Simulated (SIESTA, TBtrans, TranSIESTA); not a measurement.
# Green-function transport: 1 layer of Li in Au(100), on the host's in-plane sites, part 4 of 5

Which level of theory is enough for the transmission of 1 layer of Li in Au(100), on the host's in-plane sites? The current runs along the third cell vector; the first and last atoms are layers of the leads.

SIESTA 5.4.2, TranSIESTA 5.4.2 and TBtrans 5.4.2; PBE, numerical atomic orbitals (DZP), PseudoDojo norm-conserving files converted to PSML; other levels are named step by step (the session's first sound run).

So far, transmission at the Fermi level: step 4 (T(E) at 0 V, case PBE, DZP) 0.523; step 6 (case basis SZ) 0.808; step 8 (case basis DZ) 0.696; step 10 (LDA PseudoDojo norm-conserving, case functional LDA) 0.505; step 12 (case periodic cell) 0.525.

## (14) The electrode run with other settings

This step: PBE, numerical atomic orbitals (DZP), PseudoDojo norm-conserving files converted to PSML; periodic bulk run (SIESTA 5.4.2).

System of this step: principal layer of the lead. The cell holds 4 atoms: 4 Au. Its edges and angles: a = 2.949 Å, b = 2.949 Å, c = 8.340 Å, α = 90.0°, β = 90.0°, γ = 90.0°. The structure's axis is c.

The input, ELEC.fdf:

```
SystemLabel ELEC
NumberOfAtoms 4
NumberOfSpecies 2
%block ChemicalSpeciesLabel
  1 79 Au
  2 3 Li
%endblock ChemicalSpeciesLabel
LatticeConstant 1.0 Ang
%block LatticeVectors
  2.948635 0.000000 0.000000
  0.000000 2.948635 0.000000
  0.000000 0.000000 8.340000
%endblock LatticeVectors
AtomicCoordinatesFormat Ang
%block AtomicCoordinatesAndAtomicSpecies
  0.000000 0.000000 1.042500 1
  1.474318 1.474318 3.127500 1
  0.000000 0.000000 5.212500 1
  1.474318 1.474318 7.297500 1
%endblock AtomicCoordinatesAndAtomicSpecies
XC.Functional GGA
XC.Authors PBE
PAO.BasisSize DZP
PAO.EnergyShift 0.01 Ry
PAO.SplitNorm 0.15
Mesh.Cutoff 20 Ry
ElectronicTemperature 300 K
Spin non-polarized
MaxSCFIterations 60
SCF.MustConverge true
SCF.DM.Tolerance 0.0001
SCF.H.Tolerance 0.001 eV
SCF.Mixer.Method Pulay
SCF.Mixer.Weight 0.05
SCF.Mixer.History 10
WriteMullikenPop 1
PAO.Polarization.NonPerturbative true
%block kgrid.MonkhorstPack
  10 0 0 0.0
  0 10 0 0.0
  0 0 12 0.0
%endblock kgrid.MonkhorstPack
Diag.ParallelOverK true
TS.HS.Save true
TS.DE.Save true
```

Command:

```sh
> OMP_NUM_THREADS=1 mpirun -n 4 siesta ELEC.fdf > dzp.v0.lead.out
```

What it wrote:

```text
[set-up: chosen lines alone; mixer, timer, moment and ruler lines and repeats of a warning are left out throughout]
                           *  WELCOME TO SIESTA  *
reinit: Reading from file ELEC.fdf
reinit: System Label: ELEC
Semicore shell(s) with  8 electrons included in the valence for Au
Semicore shell(s) with  2 electrons included in the valence for Li
%block PAO.Basis                 # Define Basis set
# WARNING: This information might be incomplete!
Au                    5                    # Species label, number of l-shells
 n=5   0   1                         # n, l, Nzeta
   2.437
   1.000
 n=6   0   2                         # n, l, Nzeta
   6.130      4.444
   1.000      1.000
 n=5   1   1                         # n, l, Nzeta
   2.867
   1.000
 n=6   1   1                         # n, l, Nzeta
   6.130
   1.000
 n=5   2   2                         # n, l, Nzeta
   4.668      3.122
   1.000      1.000
Li                    3                    # Species label, number of l-shells
 n=1   0   1                         # n, l, Nzeta
   2.447
   1.000
 n=2   0   2                         # n, l, Nzeta
   8.986      6.783
   1.000      1.000
 n=2   1   1                         # n, l, Nzeta
   8.986
   1.000
%endblock PAO.Basis
siesta: System type = bulk
initatomlists: Number of atoms, orbitals, and projectors:      4    76   100
redata: Spin configuration                          = none
redata: Mesh Cutoff                                 =    20.0000 Ry
redata: Max. number of SCF Iter                     =       60
Total number of electrons:    76.000000
siesta: k-grid: Number of k-points = 660
Attempting to read DM from file... Failed...
InitMesh: MESH = 8 x 8 x 24 = 1536
InitMesh: Mesh cutoff (required, used) =    20.000    20.344 Ry
[...]
iscf     Eharris(eV)        E_KS(eV)     FreeEng(eV)     dDmax    Ef(eV) dHmax(eV)
   scf:    1   -16264.084172   -16209.825071   -16209.831879  7.036902  3.154584 10.812435
   scf:    2   -16213.630836   -16211.753927   -16211.760212  0.177773  2.887804  9.734945
   scf:    3   -16223.437694   -16219.936962   -16219.943668  1.189978  0.484429  0.354426
   scf:    4   -16219.890168   -16219.937246   -16219.943766  0.118926  0.641004  0.616191
   scf:    5   -16219.967330   -16219.961737   -16219.968308  0.084017  0.327970  0.121290
   scf:    6   -16219.963019   -16219.962406   -16219.968965  0.004297  0.334976  0.088265
   scf:    7   -16219.963626   -16219.963207   -16219.969728  0.011802  0.359622  0.002156
   scf:    8   -16219.963208   -16219.963207   -16219.969728  0.000082  0.359451  0.001227
   scf:    9   -16219.963208   -16219.963208   -16219.969728  0.000107  0.359538  0.000260
mix: Pulay -- inversion failed, > SVD [rank/size] 4 / 8
   scf:   10   -16219.963208   -16219.963208   -16219.969728  0.000035  0.359593  0.000046
SCF Convergence by DM+H criterion
max |DM_out - DM_in|         :     0.0000352455
max |H_out - H_in|      (eV) :     0.0000464395
SCF cycle converged after 10 iterations
[...]
siesta: E_KS(eV) =           -16219.9632
[...]
Max    0.001100    constrained
[...]
siesta: Final energy (eV):
siesta:  Band Struct. =   -2677.526664
siesta:       Kinetic =    4618.851114
siesta:       Hartree =    2968.224742
siesta:         Edftu =       0.000000
siesta:       Eso     =       0.000000
siesta:    Ext. field =       0.000000
siesta:         Exch. =   -2698.703802
siesta:         Corr. =    -167.796855
siesta:     Bulk bias =       0.000000
siesta:   Exch.-corr. =   -2866.500657
siesta:  Ion-electron =  -11185.053263
siesta:       Ion-ion =   -9755.485144
siesta:       Ekinion =       0.000000
siesta: D3 dispersion =       0.000000
siesta:         Total =  -16219.963208
siesta:         Fermi =       0.359593
[...]
WARNING: BASIS_ENTHALPY and BASIS_HARRIS_ENTHALPY files are deprecated. They will be removed in future releases.
[...]
Mulliken Atomic Populations:
Atom #   charge [q] valence [e]  Species
     1     0.000003   18.999997  Au
     2    -0.000003   19.000003  Au
     3     0.000003   18.999997  Au
     4    -0.000003   19.000003  Au
--------------------
 Total     0.000000
[...]
Job completed
Job completed
```

Elapsed: 9.6 s, on 4 MPI ranks of Arm Neoverse V1, shared host; peak memory 0.6 GiB.

The run finished. A setting was moved off its sound value on purpose, so it serves as a test and not as the result.

The fault put into the input: a real-space mesh far too coarse (mesh = 20).

The mesh can't hold the hard parts of the density, so energies and potentials ripple from atom to atom; 250 to 300 Ry serves these files.

## (15) The junction at zero bias, case mesh cutoff 20 Ry

This step: PBE, numerical atomic orbitals (DZP), PseudoDojo norm-conserving files converted to PSML; open system by non-equilibrium Green functions (TranSIESTA 5.4.2).

System of this step: 1 layer of Li in Au(100), on the host's in-plane sites. The cell holds 14 atoms: 13 Au and 1 Li. Its edges and angles: a = 2.949 Å, b = 2.949 Å, c = 29.446 Å, α = 90.0°, β = 90.0°, γ = 90.0°. Regions: left electrode layer, 4 atoms (4 Au); scattering region, 6 atoms (5 Au and 1 Li); right electrode layer, 4 atoms (4 Au). The structure's axis is c.

Changed here: mesh cutoff 20 Ry. The electrode was run again at this level first.

The input, DEV.fdf:

```
SystemLabel DEV
NumberOfAtoms 14
NumberOfSpecies 2
%block ChemicalSpeciesLabel
  1 79 Au
  2 3 Li
%endblock ChemicalSpeciesLabel
LatticeConstant 1.0 Ang
%block LatticeVectors
  2.948635 0.000000 0.000000
  0.000000 2.948635 0.000000
  0.000000 0.000000 29.446010
%endblock LatticeVectors
AtomicCoordinatesFormat Ang
%block AtomicCoordinatesAndAtomicSpecies
  0.000000 0.000000 1.042500 1
  1.474318 1.474318 3.127500 1
  0.000000 0.000000 5.212500 1
  1.474318 1.474318 7.297500 1
  0.000000 0.000000 9.382500 1
  1.474318 1.474318 11.467500 1
  0.000000 0.000000 13.680505 2
  1.474318 1.474318 15.893510 1
  0.000000 0.000000 17.978510 1
  1.474318 1.474318 20.063510 1
  0.000000 0.000000 22.148510 1
  1.474318 1.474318 24.233510 1
  0.000000 0.000000 26.318510 1
  1.474318 1.474318 28.403510 1
%endblock AtomicCoordinatesAndAtomicSpecies
XC.Functional GGA
XC.Authors PBE
PAO.BasisSize DZP
PAO.EnergyShift 0.01 Ry
PAO.SplitNorm 0.15
Mesh.Cutoff 20 Ry
ElectronicTemperature 300 K
Spin non-polarized
MaxSCFIterations 60
SCF.MustConverge true
SCF.DM.Tolerance 0.002
SCF.H.Tolerance 0.03 eV
TS.SCF.DM.Tolerance 0.0001
TS.SCF.H.Tolerance 2.205e-04 Ry
SCF.Mixer.Method Pulay
SCF.Mixer.Weight 0.05
SCF.Mixer.History 10
WriteMullikenPop 1
PAO.Polarization.NonPerturbative true
%block kgrid.MonkhorstPack
  10 0 0 0.0
  0 10 0 0.0
  0 0 2 0.0
%endblock kgrid.MonkhorstPack
%block TS.Elecs
  Left
  Right
%endblock TS.Elecs
%block TS.Elec.Left
  HS ELEC.TSHS
  DM-init bulk
  chemical-potential Left
  semi-inf-direction -A3
  electrode-position 1
  bulk true
  Eta 0.0001 eV
  Out-of-core false
  tbt.Out-of-core false
%endblock TS.Elec.Left
%block TS.Elec.Right
  HS ELEC.TSHS
  DM-init bulk
  chemical-potential Right
  semi-inf-direction +A3
  electrode-position end -1
  bulk true
  Eta 0.0001 eV
  Out-of-core false
  tbt.Out-of-core false
%endblock TS.Elec.Right
%block TS.ChemPots
  Left
  Right
%endblock TS.ChemPots
%block TS.ChemPot.Left
  mu V/2
  contour.eq
    begin
      C-Left
      T-Left
    end
%endblock TS.ChemPot.Left
%block TS.Contour.C-Left
  part circle
  from -130.0 eV + V/2 to -10 kT + V/2
  points 40
  method g-legendre
%endblock TS.Contour.C-Left
%block TS.Contour.T-Left
  part tail
  from prev to inf
  points 10
  method g-fermi
%endblock TS.Contour.T-Left
%block TS.ChemPot.Right
  mu -V/2
  contour.eq
    begin
      C-Right
      T-Right
    end
%endblock TS.ChemPot.Right
%block TS.Contour.C-Right
  part circle
  from -130.0 eV - V/2 to -10 kT - V/2
  points 40
  method g-legendre
%endblock TS.Contour.C-Right
%block TS.Contour.T-Right
  part tail
  from prev to inf
  points 10
  method g-fermi
%endblock TS.Contour.T-Right
TS.Elecs.Neglect.Principal true
TS.Contours.Eq.Pole 2.5 eV
%block TS.Contours.nEq
  neq
%endblock TS.Contours.nEq
%block TS.Contour.nEq.neq
  part line
  from -|V|/2 - 5 kT to |V|/2 + 5 kT
  delta 0.02 eV
  method mid-rule
%endblock TS.Contour.nEq.neq
Diag.ParallelOverK true
SaveElectrostaticPotential true
DM.UseSaveDM true
SolutionMethod transiesta
TS.Voltage 0 eV
TS.SCF.dQ.Converge false
TS.Contours.nEq.Eta 0.005 eV
```

Command:

```sh
> OMP_NUM_THREADS=1 mpirun -n 4 siesta DEV.fdf > dzp.v0.scf0.out
```

What it wrote:

```text
[set-up: chosen lines alone; mixer, timer, moment and ruler lines and repeats of a warning are left out throughout]
                           *  WELCOME TO SIESTA  *
reinit: Reading from file DEV.fdf
reinit: System Label: DEV
Semicore shell(s) with  8 electrons included in the valence for Au
Semicore shell(s) with  2 electrons included in the valence for Li
# WARNING: This information might be incomplete!
siesta: System type = bulk
initatomlists: Number of atoms, orbitals, and projectors:     14   253   333
redata: Spin configuration                          = none
redata: Mesh Cutoff                                 =    20.0000 Ry
redata: Max. number of SCF Iter                     =       60
Total number of electrons:   250.000000
siesta: k-grid: Number of k-points = 116
Electrode: Left has very few k-points in the semi-infinite direction, at least 20 is recommended.
ts: Voltage                                         =    0.0000 Volts
ts: Electronic temperature                          =  300.000000 K
ts: Solution method                                 =    BTD
ts:           >> Electrodes <<
ts: >> Left
ts:   Semi-infinite direction for electrode         = negative wrt. E3
ts:   Chemical shift                                =    0.000000 eV
ts:   Electronic temperature                        =  300.000000 K
ts:   Bulk H, S in electrode region                 =    T
ts: >> Right
ts:   Semi-infinite direction for electrode         = positive wrt. E3
ts:   Chemical shift                                =    0.000000 eV
ts:   Electronic temperature                        =  300.000000 K
ts:   Bulk H, S in electrode region                 =    T
ts:            >> Residual contour <<
ts:    Number of poles                              =   16
ts:          >> Equilibrium contour <<
 Left principal cell is perfect!
 Right principal cell is perfect!
Attempting to read DM, EDM from TSDE file... Failed...
Attempting to read DM from file... Failed...
transiesta: Initialization run using siesta
InitMesh: MESH = 8 x 8 x 80 = 5120
InitMesh: Mesh cutoff (required, used) =    20.000    20.344 Ry
[...]
iscf     Eharris(eV)        E_KS(eV)     FreeEng(eV)     dDmax    Ef(eV) dHmax(eV)
   scf:    1   -51887.633627   -52529.242487   -52529.264236 14.703511  2.384089290.686427
   scf:    2   -30081.778279   -46104.624814   -46104.638997 15.167149  7.829655**********
   scf:    3   -54673.382119   -52591.580769   -52591.600490 14.359496  2.741272259.915641
   scf:    4   -52687.099727   -52816.029495   -52816.053860  1.793113  2.310246 71.218442
   scf:    5   -52843.685419   -52854.044901   -52854.073013  0.632188  2.187118 58.498703
   scf:    6   -52885.230625   -52879.037156   -52879.067536  1.083192  1.766054 32.158276
   scf:    7   -52890.072790   -52886.936324   -52886.971283  0.414440  1.239992 13.071484
   scf:    8   -52892.887657   -52892.585838   -52892.620600  0.427080  0.571800 22.326092
   scf:    9   -52868.919221   -52890.189486   -52890.216777  0.427811  0.280146 47.831642
   scf:   10   -52828.706900   -52882.658399   -52882.684298  0.492964 -0.444834 65.092748
   scf:   11   -52904.352763   -52897.343624   -52897.367654  0.241318 -0.578333 21.730992
   scf:   12   -52888.293216   -52893.574885   -52893.598346  0.126461 -0.735780 40.844795
   scf:   13   -52900.991295   -52899.630663   -52899.651856  0.162510 -0.741634  5.351261
   scf:   14   -52899.609065   -52899.725784   -52899.746489  0.028132 -0.741869  2.223455
   scf:   15   -52899.734115   -52899.730590   -52899.751190  0.013704 -0.768225  1.937326
   scf:   16   -52899.750187   -52899.743011   -52899.763663  0.009685 -0.786024  0.812307
   scf:   17   -52899.750058   -52899.746937   -52899.767651  0.029647 -0.823644  0.364007
   scf:   18   -52899.752096   -52899.749766   -52899.770691  0.040378 -0.864187  0.191212
   scf:   19   -52899.750358   -52899.750136   -52899.771144  0.023309 -0.892259  0.048324
   scf:   20   -52899.750233   -52899.750207   -52899.771208  0.005315 -0.899070  0.025709
   scf:   21   -52899.750224   -52899.750217   -52899.771222  0.000701 -0.899626  0.035082
   scf:   22   -52899.750270   -52899.750241   -52899.771239  0.001958 -0.903049  0.017875
SCF Convergence by DM+H criterion
max |DM_out - DM_in|         :     0.0019575200
max |H_out - H_in|      (eV) :     0.0178752102
SCF cycle converged after 22 iterations
[...]
*  WELCOME TO TRANSIESTA  *
[...]
transiesta: Initializing bulk DM in electrodes.
[...]
transiesta: Charge distribution, target =    250.00000
Total charge                  [Q]  :    248.62906
Device                        [D]  :     99.82199
Left                          [E1] :    75.44573
Left                 / device [C1] :    -1.33790
Right                         [E2] :    75.44573
Right                / device [C2] :    -1.30077
Other                         [O]  :      0.55427
Excess charge                [dQ]  : -1.37094E+00
ts-q:         D        E1        C1        E2        C2         dQ
ts-q:    99.403    75.446    -1.441    75.446    -1.627 -0.222E+01
[...]
iscf     Eharris(eV)        E_KS(eV)     FreeEng(eV)     dDmax    Ef(eV) dHmax(eV)
[... further lines left out ...]
ts-q:    98.493    75.446    -0.018    75.446    -0.025 -0.104E+00
ts-scf:   13   -62561.260805   -62556.607524   -62556.607524  0.580740 -0.903049  0.667145
ts-q:    98.516    75.446    -0.011    75.446    -0.114 -0.163E+00
ts-scf:   14   -62554.522477   -62555.680156   -62555.680156  0.173068 -0.903049  4.944644
ts-q:    98.463    75.446     0.005    75.446    -0.046 -0.132E+00
ts-scf:   15   -62557.468789   -62556.583197   -62556.583197  0.129215 -0.903049  2.600620
ts-q:    98.462    75.446     0.007    75.446    -0.040 -0.126E+00
ts-scf:   16   -62556.745199   -62556.660311   -62556.660311  0.010823 -0.903049  2.351791
ts-q:    98.453    75.446     0.019    75.446     0.024 -0.576E-01
ts-scf:   17   -62558.099360   -62557.391140   -62557.391140  0.120126 -0.903049  0.552556
ts-q:    98.454    75.446     0.012    75.446     0.018 -0.702E-01
ts-scf:   18   -62557.150394   -62557.275039   -62557.275039  0.013828 -0.903049  0.382965
ts-q:    98.456    75.446     0.007    75.446     0.005 -0.857E-01
ts-scf:   19   -62556.944449   -62557.116888   -62557.116888  0.025206 -0.903049  0.190543
ts-q:    98.456    75.446     0.008    75.446     0.010 -0.804E-01
ts-scf:   20   -62557.230492   -62557.171966   -62557.171966  0.010015 -0.903049  0.051097
ts-q:    98.456    75.446     0.008    75.446     0.008 -0.820E-01
ts-scf:   21   -62557.143053   -62557.158109   -62557.158109  0.003306 -0.903049  0.041355
ts-q:    98.456    75.446     0.009    75.446     0.010 -0.800E-01
ts-scf:   22   -62557.201728   -62557.179244   -62557.179244  0.003511 -0.903049  0.042513
ts-q:    98.456    75.446     0.008    75.446     0.009 -0.810E-01
ts-scf:   23   -62557.168099   -62557.174021   -62557.174021  0.001739 -0.903049  0.002098
ts-q:    98.456    75.446     0.008    75.446     0.009 -0.809E-01
ts-scf:   24   -62557.174970   -62557.174483   -62557.174483  0.000058 -0.903049  0.000677
SCF Convergence by DM+H criterion
max |DM_out - DM_in|         :     0.0000580191
max |H_out - H_in|      (eV) :     0.0006765057
     Q(TS) - Q(dev)          :    -0.0809253474
SCF cycle converged after 24 iterations
[...]
siesta: E_KS(eV) =           -52861.7148
[...]
Max  168.858291    constrained
[...]
Max  113.946555    constrained
[...]
transiesta: Charge distribution, target =    250.00000
Total charge                  [Q]  :    249.91907
Device                        [D]  :     98.45556
Left                          [E1] :    75.44573
Left                 / device [C1] :     0.00848
Right                         [E2] :    75.44573
Right                / device [C2] :     0.00930
Other                         [O]  :      0.55427
Excess charge                [dQ]  : -8.09253E-02
[...]
siesta: Final energy (eV):
siesta:  Band Struct. =   -9012.942810
siesta:       Kinetic =   15143.936764
siesta:       Hartree =   16859.863995
siesta:         Edftu =       0.000000
siesta:       Eso     =       0.000000
siesta:    Ext. field =       0.000000
siesta:         Exch. =   -8795.691913
siesta:         Corr. =    -546.485250
siesta:     Bulk bias =       0.000000
siesta:   Exch.-corr. =   -9342.177163
siesta:  Ion-electron =  -51180.510538
siesta:       Ion-ion =  -24342.827902
siesta:       Ekinion =       0.000000
siesta: D3 dispersion =       0.000000
siesta:         Total =  -52861.714844
ts:         E-dN  =       0.000000
ts:     Band Stru =   -3497.425447
ts:       Kinetic =    5913.427039
ts:      Ion-elec =  -51645.460452
ts:         Total =  -62557.174483
siesta:         Fermi =      -0.903049
siesta: Atomic forces (eV/Ang):
siesta:      1    0.000013    0.000013  165.963932
siesta:      2   -0.001123   -0.001123   -3.602965
siesta:      3    0.000014    0.000014 -162.328437
siesta:      4   -0.001121   -0.001121  168.705387
siesta:      5    0.000007    0.000008   -2.547654
siesta:      6   -0.001140   -0.001140  -97.078510
siesta:      7   -0.000001   -0.000001  -52.218862
siesta:      8   -0.001091   -0.001091 -113.946555
siesta:      9    0.000014    0.000014  102.845748
siesta:     10   -0.000781   -0.000781    1.547726
siesta:     11    0.000017    0.000017 -168.858291
siesta:     12   -0.001119   -0.001119  162.351502
siesta:     13    0.000011    0.000011    3.554507
siesta:     14   -0.001121   -0.001121 -165.925237
siesta: ----------------------------------------
siesta:    Tot   -0.007420   -0.007420 -161.537712
[...]
WARNING: BASIS_ENTHALPY and BASIS_HARRIS_ENTHALPY files are deprecated. They will be removed in future releases.
[...]
Mulliken Atomic Populations:
Atom #   charge [q] valence [e]  Species
     1     0.000003   18.999997  Au
     2    -0.000003   19.000003  Au
     3     0.007649   18.992351  Au
     4     0.265244   18.734756  Au
     5    -0.501535   19.501535  Au
     6     0.535761   18.464239  Au
     7    -0.640505    3.640505  Li
     8     0.387084   18.612916  Au
     9     0.215349   18.784651  Au
    10    -0.460604   19.460604  Au
    11     0.264585   18.735415  Au
    12     0.007898   18.992102  Au
    13     0.000003   18.999997  Au
    14    -0.000003   19.000003  Au
--------------------
 Total     0.080925
[...]
Job completed
Job completed
```

It took 7.8 min on 4 MPI ranks; peak memory 0.67 GiB.

The run finished; it serves as a test, and its numbers are not taken as the result.

Side by side:

```
                            quantity  this run  sound run  difference
excess charge of the open region (e)   -0.0809   8.240e-4     -0.0817
```

One result that differs is the excess charge of the open region, -0.0809 e against 8.2e-4 e.

[end of part 4 of 5]

[Logs are printed without paths, hosts, clocks, repeated set-up lines and the standing remarks that a program may print on its own settings, such as how far it seeks lower states.]

[Hosts, paths, dates, database ids (printed as entryN), source tags and the programs' standing remarks are cut or masked in the printed files.]

[The hand estimate by Mott's formula is printed only where it lies within 25 % of the full integral.]
